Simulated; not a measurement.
# The perfect Cu wire along [100], 9 atoms a period, part 2 of 2

What gap, if any, does the Cu wire along [100], 9 atoms a period have, and how many channels would it open?

DFT PBE, plane waves, PAW; relaxation of a wire's period; PAW set soft_1 (the session's first sound run).

So far: Set-up; Relaxation of atoms and period.

## (2) Relaxation of atoms and period (continued)

Relaxation path:

| step | energy less that of the first step (eV) | largest force component (eV/Å) | pressure (GPa) | volume (Å³) |
| --- | --- | --- | --- | --- |
| 1 | 0.0000 | 0.4938 | -2.54 | 394.89 |
| 2 | -0.3860 | 0.2154 | -1.39 | 380.39 |
| 3 | -0.6591 | 0.1350 | -0.05 | 361.11 |
| 4 | -0.9118 | 0.2368 | 0.26 | 341.37 |
| 5 | -1.2319 | 0.2658 | 0.36 | 322.07 |
| 6 | -1.6442 | 0.1903 | 0.09 | 302.80 |
| 7 | -1.9444 | 0.1539 | 0.34 | 284.04 |
| 8 | -1.9978 | 0.0376 | -0.05 | 277.16 |
| 9 | -1.9997 | 0.0112 | -0.17 | 276.57 |
| 10* | -1.9819 | 0.0118 | -0.19 | 276.57 |
| 11 | -1.9825 | 0.0111 | -0.13 | 275.82 |
| 12* | -1.9822 | 0.0111 | -0.13 | 275.82 |

Relaxation steps marked * repeat the geometry before them on a plane-wave basis chosen anew for their cell, so energy and pressure can jump there.

Forces are held to the 16 operations that the run works with; a distortion that breaks them can't arise in this run.

| cell as run | before | after | change |
| --- | --- | --- | --- |
| c (Å) | 3.630 | 2.535 | -30.2 % |

The atoms that moved most (Å, along periodic axes as changes of fractional coordinates times the final cell, across vacuum about the mean position):

| atom | dx | dy | dz | length |
| --- | --- | --- | --- | --- |
| Cu5 | 0.271 | 0.271 | 0.000 | 0.383 |
| Cu2 | -0.271 | 0.271 | 0.000 | 0.383 |
| Cu4 | 0.271 | -0.271 | 0.000 | 0.383 |
| Cu1 | -0.271 | -0.271 | 0.000 | 0.383 |
| Cu8 | 0.000 | 0.365 | 0.000 | 0.365 |
| Cu9 | 0.365 | 0.000 | 0.000 | 0.365 |
| Cu7 | 0.000 | -0.365 | 0.000 | 0.365 |
| Cu6 | -0.365 | 0.000 | 0.000 | 0.365 |

Numbers from this step:

```yaml
energy_at_zero_smearing: -59620.8636 eV
cell_length_along_the_wire: 2.535 Å
```

The cell's length comes to 2.535 Å with spin left out. That is -30 % against the start, more than a small adjustment. 9 contacts a cell pass between under 1.1 and over 1.27 times the sum of covalent radii, so the wire has rearranged from the shape that names it.

## (3) The perfect wire

This step: DFT PBE, plane waves, PAW; bands of a perfect wire; PAW set soft_1.

At the relaxed period the bands are computed along the axis; those that cross an energy going forward count the channels that a perfect wire would open there.

File input.yaml:

```yaml
crystal:
  lattice:
    - [10.43, 0.0, 0.0]
    - [0.0, 10.43, 0.0]
    - [0.0, 0.0, 2.5354905473]
  atoms:
    - { symbol: Cu, position: [0.3000013, 0.3000013, 0.0] }
    - { symbol: Cu, position: [0.3000013, 0.6999987, 0.0] }
    - { symbol: Cu, position: [0.5, 0.5, 0.0] }
    - { symbol: Cu, position: [0.6999987, 0.3000013, 0.0] }
    - { symbol: Cu, position: [0.6999987, 0.6999987, 0.0] }
    - { symbol: Cu, position: [0.290951107, 0.5, 0.5] }
    - { symbol: Cu, position: [0.5, 0.290951107, 0.5] }
    - { symbol: Cu, position: [0.5, 0.709048893, 0.5] }
    - { symbol: Cu, position: [0.709048893, 0.5, 0.5] }
kpoints:
  mp_grid: { grid: [1, 1, 32] }
  band_path: { path: ["Γ", Z], npoints: 90 }
scf:
  occupations: { method: fermi_dirac, width: 0.05 }
hamiltonian:
  xc: pbe
  pseudopotentials: { kind: paw, paw: { folder: soft_1 } }
output:
  dos: { e_range: [-5, 4] }
  write_potential: true
  write_density: true
  volumetric_format: npy
```

The run is started by

```console
$ dft run input.yaml --threads 4 --pin off --max-ram 16384MiB --backend cpu --events-out ev --progress --plain --runs-dir out
```

Numbers of over 12 decimals in the logs are rounded to 6 here.

Log:

```text
[...]
Crystal: 9 atoms, lattice volume = 275.823 Å³
Basis set: ecut = 420 eV, 5381 PW (Γ)
Bands: 103, of which v1, the nominal top of the filled ones, is band 86 counted from 1 (85 counted from 0)
Symmetry: 16 space group operations
[...]
k-points: 17 of 32
[...]
SCF iter   1: F=—  HF=-59626.963942 eV  |F-HF|=—  |Δ(HF+E_count)|=         —  Δρ=1.43e-1  dr2=3.49e1  ethr=3.10e-3  ⟨swp⟩=6.1  Hψ=6749  notcnv=0  defer=33
[...]
SCF iter  12: F=-59620.889805 eV  HF=-59620.889805 eV  |F-HF|=9.99e-9  |Δ(HF+E_count)|=   6.97e-8  Δρ=3.46e-6  dr2=2.67e-8  ethr=5.85e-11  ⟨swp⟩=10.9  Hψ=6094  notcnv=0
SCF 1 converged in 12 iterations: F = -59620.889805 eV  dr2 = 2.67e-8
[...]
NSCF: frozen V_eff on 91 k-points
WARN: The output density's exchange-correlation potential varies sharply where the density is thin. Do not read a vacuum level from v_tot or v_xc, or from such a field of the output density. On a cell that repeats whose density bears no net charge and no dipole along the vacuum's axis use v_es (v_loc + v_h of the components); under efield.dipole_correction with no amplitude use v_es + v_field, which holds any externa [...]
SCF converged after 12 iterations
Free energy (F): -59620.889805 eV
[...]
Internal energy: -59620.852044 eV  (E = F + TS)
E sigma→0 (E₀):  -59620.870924 eV
Entropy (-TS):   -0.037760 eV (-4.196 meV/atom)
Fermi energy:    3.680209 eV
[...]
--- Band table (eV; the first three rows and the last of 17) ---
  k-point 0: bands = [... 82 lower, 2.3052, 2.3640, 2.3640, 2.3812, 2.5907, 3.6573, 3.6573, 4.2773, ... 13 higher]
  k-point 1: bands = [... 82 lower, 2.3081, 2.3368, 2.3368, 2.3683, 2.6254, 3.6890, 3.6890, 4.3296, ... 13 higher]
  k-point 2: bands = [... 82 lower, 2.2685, 2.3175, 2.3328, 2.4306, 2.7189, 3.7781, 3.7781, 4.4792, ... 13 higher]
  k-point 16: bands = [... 82 lower, 3.9731, 4.6571, 4.6571, 4.9420, 5.0230, 5.0230, 6.5419, 6.7057, ... 13 higher]
```

Run time: 38 s. Hardware: 4 threads of Arm Neoverse V1, shared host; peak memory 1.6 GiB.

In the SCF lines HF is the Harris–Foulkes energy and dr2 the Hartree energy of the density residual, in eV; the loop may stop once dr2 is under the threshold and the program's other checks hold. Hψ counts applications of the Hamiltonian.

Numbers from this step:

```yaml
energy_at_zero_smearing: -59620.8709 eV
band_gap: 0 eV
```

Electronic bands along the path, in eV, zero at the Fermi level:

| point | band 82 | band 83 | band 84 | band 85 | band 86 | band 87 | band 88 | band 89 |
| --- | --- | --- | --- | --- | --- | --- | --- | --- |
| Γ | -1.46 | -1.38 | -1.32 | -1.32 | -1.30 | -1.09 | -0.02 | -0.02 |
| halfway | -1.52 | -1.52 | -1.48 | -0.92 | 0.08 | 0.20 | 1.41 | 1.41 |
| Z | 0.17 | 0.29 | 0.98 | 0.98 | 1.26 | 1.34 | 1.34 | 2.86 |

Between Γ and Z the bands cross the Fermi level 8 times, so a perfect wire would conduct at least 8 G₀, with spin left out.

## (4) Outcome

- cell length, PBE: 2.535 Å
- ballistic conductance by band crossings, a lower bound, PBE: 8 G₀

**Reading.** Under PBE the cell's length is 2.54 Å, and the bands cross the Fermi level 8 times between Γ and Z, which gives a perfect wire at least 8 G₀ (opposite crossings within one step of the path cancel in such a count).

[Logs are printed without paths, hosts, clocks, repeated set-up lines and the standing remarks that a program may print on its own settings, such as how far it seeks lower states.]

[Hosts, paths, dates, database ids (printed as entryN), source tags and the programs' standing remarks are cut or masked in the printed files.]
